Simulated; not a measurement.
# Hg2Pb (built on the sites of a database entry of SrHg2): phonon inputs changed, part 2 of 2

Aim: a phonon run on Hg2Pb (built on the sites of a database entry of SrHg2) at the usual settings, then tests of other inputs against it.

DFT PBEsol, scalar-relativistic, plane waves, norm-conserving pseudopotentials.

So far, highest frequency on the path or at a solved wavevector (cm⁻¹): step 3 (phonons on a q mesh) 110.

The structure was built from a prototype and need not be the compound's stable phase.

### 4. Test: field response on

The change under test: field response on. The response to a static field needs a gap. Against the base run the input also has no q mesh and a cap on SCF iterations.

input.yaml reads:

```yaml
crystal:
  lattice:
    - [5.0482913747, -3.3277e-06, 0.0]
    - [-2.5241428055, 4.37195024, 0.0]
    - [0.0, 0.0, 3.4242340387]
  atoms:
    - { symbol: Pb, position: [0.0, 0.0, 0.0] }
    - { symbol: Hg, position: [0.3333333333, 0.6666666667, 0.5] }
    - { symbol: Hg, position: [0.6666666667, 0.3333333333, 0.5] }
kpoints:
  mp_grid: { grid: [9, 9, 16] }
hamiltonian:
  xc: pbesol
  pseudopotentials: { kind: nc }
scf:
  occupations: { method: methfessel_paxton, width: 0.2 }
  max_iter: 70
output:
  eigenvalues: true
phonons:
  method: dfpt
  dielectric: true
  rigid_motions: translations
```

Run with:

```bash
> dft run input.yaml --threads 8 --pin off --max-ram 14336MiB --backend cpu --events-out ev --progress --plain --runs-dir out
```

Numbers of over 12 decimals in the logs are rounded to 6 here.

What it wrote:

```text
Engine: dft, x86_64-unknown-linux-gnu
Pseudopotentials: kind: nc
Pseudopotential: Pb, nc, valence charge 14, recommended cutoff 850 eV (normal), Pb.nc.paw (PseudoDojo's, or run here from an input of PseudoDojo's: the run reads no file of this project's for it)
Pseudopotential: Hg, nc, valence charge 20, recommended cutoff 897.975746 eV (normal), Hg.nc.paw (PseudoDojo's, or run here from an input of PseudoDojo's: the run reads no file of this project's for it)
Functional definition: PBEsol
  exchange = pbesol_x
  correlation = pbesol_c
Crystal: 3 atoms, lattice volume = 75.576 Å³
Basis set: ecut = 897.975746 eV, 4613 PW (Γ), exchange–correlation on 100×100×72 points (8 copies of the dense FFT grid, shifted against one another)
Bands: 33, of which v1, the nominal top of the filled ones, is band 27 counted from 1 (26 counted from 0)
Symmetry: 24 space group operations
k-points: 365 of 1296 (irreducible under 2 space group operations, time reversal used)
Non-local potential: Pb, projectors of the file, l = 0: 3, l = 1: 2, l = 2: 2, l = 3: 1
Non-local potential: Hg, projectors of the file, l = 0: 2, l = 1: 2, l = 2: 2, l = 3: 1
Initial density: superposition of atomic densities (chi_scale 0.1, normalization cell, long waves kept (reshape's long-wave potential 0.00 eV rms))
Initial wavefunctions: pseudopotential atomic-orbital guess
Functional: x = pbesol(κ = 0.804, μ = 0.123457), c = pbesol(β = 0.046)
SCF iter   1: F=—  HF=-10963.144548 eV  |F-HF|=—  |Δ(HF+E_count)|=         —  Δρ=2.06e-2  dr2=5.29e-1  ethr=3.10e-3  ⟨swp⟩=6.7  Hψ=49072  notcnv=0
preconditioner: auto → Kerker (q_TF=auto, 2.580 Å⁻¹)  [metal: Δε(μ)=0.037 eV  Ē_g=13.172 eV  σ=0.200 eV  W_gap=0.16  n_scr=26 (ndim 8)  ℏωp=26.3 eV  f_vac=0.000  D(μ)=0.90/eV (n_scr^D=6)]
SCF iter   2: F=—  HF=-10963.028044 eV  |F-HF|=—  |Δ(HF+E_count)|=   1.17e-1  S|Δr|=    0.00e0  Δρ=1.34e-2  dr2=2.36e-1  ethr=9.80e-4  ⟨swp⟩=1.1  Hψ=15004  notcnv=0
SCF iter   3: F=—  HF=-10962.948319 eV  |F-HF|=—  |Δ(HF+E_count)|=   7.97e-2  S|Δr|=    0.00e0  Δρ=4.30e-3  dr2=9.33e-3  ethr=4.38e-4  ⟨swp⟩=2.0  Hψ=19376  notcnv=0
SCF iter   4: F=—  HF=-10962.945854 eV  |F-HF|=—  |Δ(HF+E_count)|=   2.46e-3  S|Δr|=    0.00e0  Δρ=9.92e-4  dr2=1.24e-3  ethr=1.73e-5  ⟨swp⟩=2.1  Hψ=22356  notcnv=0  defer=156
SCF iter   5: F=—  HF=-10962.945705 eV  |F-HF|=—  |Δ(HF+E_count)|=   1.49e-4  S|Δr|=    0.00e0  Δρ=3.75e-4  dr2=9.42e-5  ethr=2.29e-6  ⟨swp⟩=2.0  Hψ=12975  notcnv=0  defer=156
SCF iter   6: F=—  HF=-10962.945691 eV  |F-HF|=—  |Δ(HF+E_count)|=   1.41e-5  S|Δr|=    0.00e0  Δρ=1.03e-4  dr2=8.11e-6  ethr=1.75e-7  ⟨swp⟩=3.0  Hψ=23338  notcnv=0  defer=156
SCF iter   7: F=—  HF=-10962.945680 eV  |F-HF|=—  |Δ(HF+E_count)|=   1.05e-5  S|Δr|=    0.00e0  Δρ=2.74e-5  dr2=3.62e-7  ethr=1.50e-8  ⟨swp⟩=2.0  Hψ=16883  notcnv=0  defer=162
SCF iter   8: F=—  HF=-10962.945652 eV  |F-HF|=—  |Δ(HF+E_count)|=   2.84e-5  S|Δr|=    0.00e0  Δρ=6.79e-6  dr2=2.92e-8  ethr=6.70e-10  ⟨swp⟩=2.1  Hψ=19845  notcnv=0  defer=358
SCF iter   9: F=—  HF=-10962.945652 eV  |F-HF|=—  |Δ(HF+E_count)|=  6.46e-10  S|Δr|=    0.00e0  Δρ=2.36e-6  dr2=1.12e-9  ethr=5.41e-11  ⟨swp⟩=2.2  Hψ=20006  notcnv=0  defer=358
SCF iter  10: F=—  HF=-10962.945652 eV  |F-HF|=—  |Δ(HF+E_count)|=  6.73e-11  S|Δr|=    0.00e0  Δρ=5.60e-7  dr2=1.82e-10  ethr=1.00e-12  ⟨swp⟩=14.7  Hψ=99874  notcnv=0
SCF iter  11: F=-10962.945652 eV  HF=-10962.945652 eV  |F-HF|=3.64e-12  |Δ(HF+E_count)|=  6.18e-11  S|Δr|=    0.00e0  Δρ=1.65e-7  dr2=5.34e-12  ethr=1.00e-12  ⟨swp⟩=7.6  Hψ=69458  notcnv=0
SCF 1 converged in 11 iterations: F = -10962.945652 eV  dr2 = 5.34e-12
Step failed. What follows is not a result of the run: it is the report of the last solve that finished, which converged after 11 SCF iterations.
Free energy (F): -10962.945652 eV
Harris-Foulkes:  -10962.945652 eV  (|F-HF|=3.64e-12)
Internal energy: -10962.944867 eV  (E = F + TS)
E sigma→0 (E₀):  -10962.945456 eV
Entropy (-TS):   -0.000785 eV (-0.262 meV/atom)
Fermi energy:    13.910127 eV
--- Per-component energies (eV) ---
  E_band       = -820.081318
  E_kinetic    = 3525.014339
  E_local      = -8190.912941  (includes V_loc(G=0)·N_el)
  E_nonlocal   = 50.262182
  E_hartree    = 2601.998421
  E_xc         = -2019.320084
  E_vxc        = -1408.441840  (∫ρ·V_xc dr)
  E_ewald      = -6929.986784
  E_smearing   = -0.000785  (= −TS)
  E_closure    = -0.000000  (closes the sum)
  Σ components = -10962.945652   (vs F -10962.945652, Δ=0.00e0)
--- Band table (eV; the first three rows and the last of 365) ---
  k-point 0: bands = [... 23 lower, 7.5058, 9.7234, 13.7206, 14.0351, 14.0351, 15.1388, 15.1388, 17.3210, ... 2 higher]
  k-point 1: bands = [... 23 lower, 7.4932, 9.7331, 13.7546, 14.0840, 14.0840, 15.1998, 15.1998, 16.8861, ... 2 higher]
  k-point 2: bands = [... 23 lower, 7.4571, 9.7566, 13.8596, 14.2283, 14.2283, 15.3773, 15.3773, 15.9484, ... 2 higher]
  k-point 364: bands = [... 23 lower, 7.9076, 9.4968, 12.1929, 12.2963, 12.3751, 14.3068, 17.8595, 17.9252, ... 2 higher]
End of that report.
Error: Γ-DFPT ε∞ and Z* are undefined for a ground state with partly filled bands, as here, since free carriers in a crystal screen a static homogeneous field. In a gapped crystal the cause is smearing tails, as with the default Fermi–Dirac width of 0.1 eV at gaps under some 2 eV. If the crystal has a gap, set `scf.occupations.method: fixed`, or, in a phonon run without `phonons.dynamical_quadrupoles`, leave `phonons [...]
```

Elapsed: 6.5 s, on 8 threads of AMD EPYC 9R45, shared host; peak memory 1.8 GiB.

The run ended with an error after its SCF cycle had converged; no result of it is taken.

The fault put into the input: a field response asked of a metal.

### 5. Test: Fermi-Dirac smearing 0.025 eV

The change under test: Fermi-Dirac smearing 0.025 eV. Smearing changes how the states near the Fermi level or the gap screen a displacement. Against the base run the input also has a 2×2×2 q mesh and a 10×10×16 k mesh.

input.yaml, the sections that differ from step 4:

```yaml
kpoints:
  mp_grid: { grid: [10, 10, 16] }
scf:
  occupations: { method: fermi_dirac, width: 0.025 }
phonons:
  method: dfpt
  qmesh: [2, 2, 2]
  temperatures: { t_max: 1000, t_step: 50 }
  qpath:
    path:
      - [[0.0, 0.0, 0.0], [0.5, 0.0, 0.0], [0.33333333, 0.33333333, 0.0], [0.0, 0.0, 0.0], [0.0, 0.0, 0.5], [0.5, 0.0, 0.5], [0.33333333, 0.33333333, 0.5], [0.0, 0.0, 0.5]]
      - [[0.5, 0.0, 0.5], [0.5, 0.0, 0.0]]
      - [[0.33333333, 0.33333333, 0.5], [0.33333333, 0.33333333, 0.0]]
    npoints: 10
# crystal, hamiltonian, output: as in step 4
```

What it wrote:

```text
[...]
Crystal: 3 atoms, lattice volume = 75.576 Å³
Basis set: ecut = 897.975746 eV, 4613 PW (Γ), exchange–correlation on 100×100×72 points (8 copies of the dense FFT grid, shifted against one another)
Bands: 33, of which v1, the nominal top of the filled ones, is band 27 counted from 1 (26 counted from 0)
Symmetry: 24 space group operations
k-points: 126 of 1600
[...]
SCF iter   1: F=—  HF=-10963.134067 eV  |F-HF|=—  |Δ(HF+E_count)|=         —  Δρ=2.06e-2  dr2=5.28e-1  ethr=3.10e-3  ⟨swp⟩=7.5  Hψ=18218  notcnv=0
[...]
SCF iter  11: F=-10962.935740 eV  HF=-10962.935740 eV  |F-HF|=1.82e-12  |Δ(HF+E_count)|=    0.00e0  Δρ=6.87e-8  dr2=2.06e-12  ethr=1.00e-12  ⟨swp⟩=13.6  Hψ=27691  notcnv=0
SCF 1 converged in 11 iterations: F = -10962.935740 eV  dr2 = 2.06e-12
[...]
SCF iter  10: F=-10962.935740 eV  HF=-10962.935740 eV  |F-HF|=1.82e-12  |Δ(HF+E_count)|=  5.46e-12  Δρ=6.03e-9  dr2=8.41e-15  ethr=1.00e-12  ⟨swp⟩=3.1  Hψ=10539  notcnv=0
SCF 2 converged in 10 iterations: F = -10962.935740 eV  dr2 = 8.41e-15
[...]
WARN: eigensolver did not converge (k=11): 1 band(s) unlocked after 2 eigensolves, warm-restarted (20 sweeps on the last) at ethr=2.05e-12 eV (storage-precision floor; scheduled 1.00e-12 eV) (lowest unlocked band 32, counted from 0; max residual 8.34e-5 eV among the unlocked bands, 8.34e-5 eV over every band; other slots of this pass that fall short are told together in one closing line; warning suppressed until the next SCF loop or pass starts)
[...]
SCF converged after 11 iterations
Free energy (F): -10962.935740 eV
[...]
Internal energy: -10962.933175 eV  (E = F + TS)
E sigma→0 (E₀):  -10962.934457 eV
Entropy (-TS):   -0.002566 eV (-0.855 meV/atom)
Fermi energy:    13.962550 eV
[...]
--- Band table (eV; the first three rows and the last of 126) ---
  k-point 0: bands = [... 23 lower, 7.5055, 9.7233, 13.7192, 14.0352, 14.0352, 15.1375, 15.1375, 17.3222, ... 2 higher]
  k-point 1: bands = [... 23 lower, 7.4929, 9.7331, 13.7533, 14.0841, 14.0841, 15.1984, 15.1984, 16.8875, ... 2 higher]
  k-point 2: bands = [... 23 lower, 7.4567, 9.7566, 13.8582, 14.2284, 14.2284, 15.3759, 15.3759, 15.9501, ... 2 higher]
  k-point 125: bands = [... 23 lower, 7.9688, 10.3498, 11.2604, 11.2856, 12.5360, 13.2498, 18.8634, 19.0557, ... 2 higher]
[...]
ASR residual: 2.874e-4 → 0.000e0 eV/Å²; symmetrization residual: 3.600e-5 eV/Å²
  ASR residual per site (eV/Å²): 2.87e-4 4.57e-5 4.57e-5
  Γ frequencies (cm⁻¹): -21.96 0.00 0.00 0.00 39.73 63.35 63.35 95.95 95.95
--- Phonons (arbitrary-q DFPT): 4 irreducible q on the 2×2×2 mesh ---
[...]
interpolated dispersion: 93 rows × 9 modes
[...]
```

Elapsed: 2.4 min, on 8 threads; peak memory 6.2 GiB; 18 min of CPU time.

This step gave:

* sum-rule residual before enforcement: 2.87e-4 eV/Å²
* lowest frequency on the path: -21.96 cm⁻¹
* highest frequency on the path or at a solved wavevector: 107.3 cm⁻¹
* highest optical mode at the zone centre (no LO-TO term): 95.95 cm⁻¹
* lowest optical zone-centre mode: -21.96 cm⁻¹
* lowest mode on the q mesh (acoustic modes at Γ apart): -21.96 cm⁻¹

Frequencies (cm⁻¹) solved at each irreducible wavevector; negative means imaginary. Frequencies by wavevector, by row:

```csv
q in reciprocal lattice units,star,mode 1,mode 2,mode 3,mode 4,mode 5,mode 6,mode 7,mode 8,mode 9
0 0 0,1,-22,0,0,0,39.7,63.4,63.4,96,96
0 0 -0.5,1,10.7,21.6,21.6,38,38,47.7,80.1,93.8,93.8
0 -0.5 0,3,12.1,23.6,25.5,27.8,30,31.4,68.5,86.8,103.1
0 -0.5 -0.5,3,-11.6,21.8,29.9,31.8,54,59.7,62.9,96.4,98.2
```

Patterns of degenerate modes are one choice out of their space. The modes at Γ (shares of kinetic energy by element, %) (negative means imaginary):

```csv
mode,frequency (cm⁻¹),symmetry,Pb %,Hg %
1,-22.0,B1g,0,100
2,0.0,acoustic,34,66
3,0.0,acoustic,34,66
4,0.0,acoustic,34,66
5,39.7,A2u,66,34
6,63.4,E1u,66,34
7,63.4,E1u,66,34
8,96.0,E2g,0,100
9,96.0,E2g,0,100
```

Displacements in mode 1 (-22.0 cm⁻¹), the largest set to 1:
```
Pb1  0.00  0.00  0.00
Hg2  0.00  0.00 -1.00
Hg3  0.00  0.00  1.00
```

Displacements in mode 8 (96.0 cm⁻¹), the largest set to 1:
```
Pb1  0.00  0.00  0.00
Hg2 -1.00  0.65  0.00
Hg3  1.00 -0.65  0.00
```

With Fermi-Dirac smearing 0.025 eV the modes at Γ move by up to 9.1 cm⁻¹.

### 6. Results

| Quantity | Value |
| --- | --- |
| highest optical mode at the zone centre (no LO-TO term), base | 96.0 cm⁻¹ |
| lowest optical zone-centre mode, base | -12.8 cm⁻¹ |
| highest optical mode at the zone centre (no LO-TO term), Fermi-Dirac smearing 0.025 eV | 96.0 cm⁻¹ |
| lowest optical zone-centre mode, Fermi-Dirac smearing 0.025 eV | -22.0 cm⁻¹ |

What this shows: With field response on the run ended with an error: a field response asked of a metal. With Fermi-Dirac smearing 0.025 eV the modes at Γ move by up to 9.1 cm⁻¹. The base run itself has imaginary modes: it ran to its end, but the structure is not a minimum. With no gap, or one that is small against the smearing, the frequencies hang on the k mesh and the smearing, most of all near Kohn anomalies. Spin-orbit coupling is left out, which can matter for the heavy elements here. The starting cell was built on a prototype and not taken from a measurement, so the phase need not exist. These are harmonic frequencies at zero temperature: anharmonic shifts, linewidths and thermal expansion are left out.

[Logs are printed without paths, hosts, clocks, repeated set-up lines and the standing remarks that a program may print on its own settings, such as how far it seeks lower states.]

[Hosts, paths, dates, database ids (printed as entryN), source tags and the programs' standing remarks are cut or masked in the printed files.]
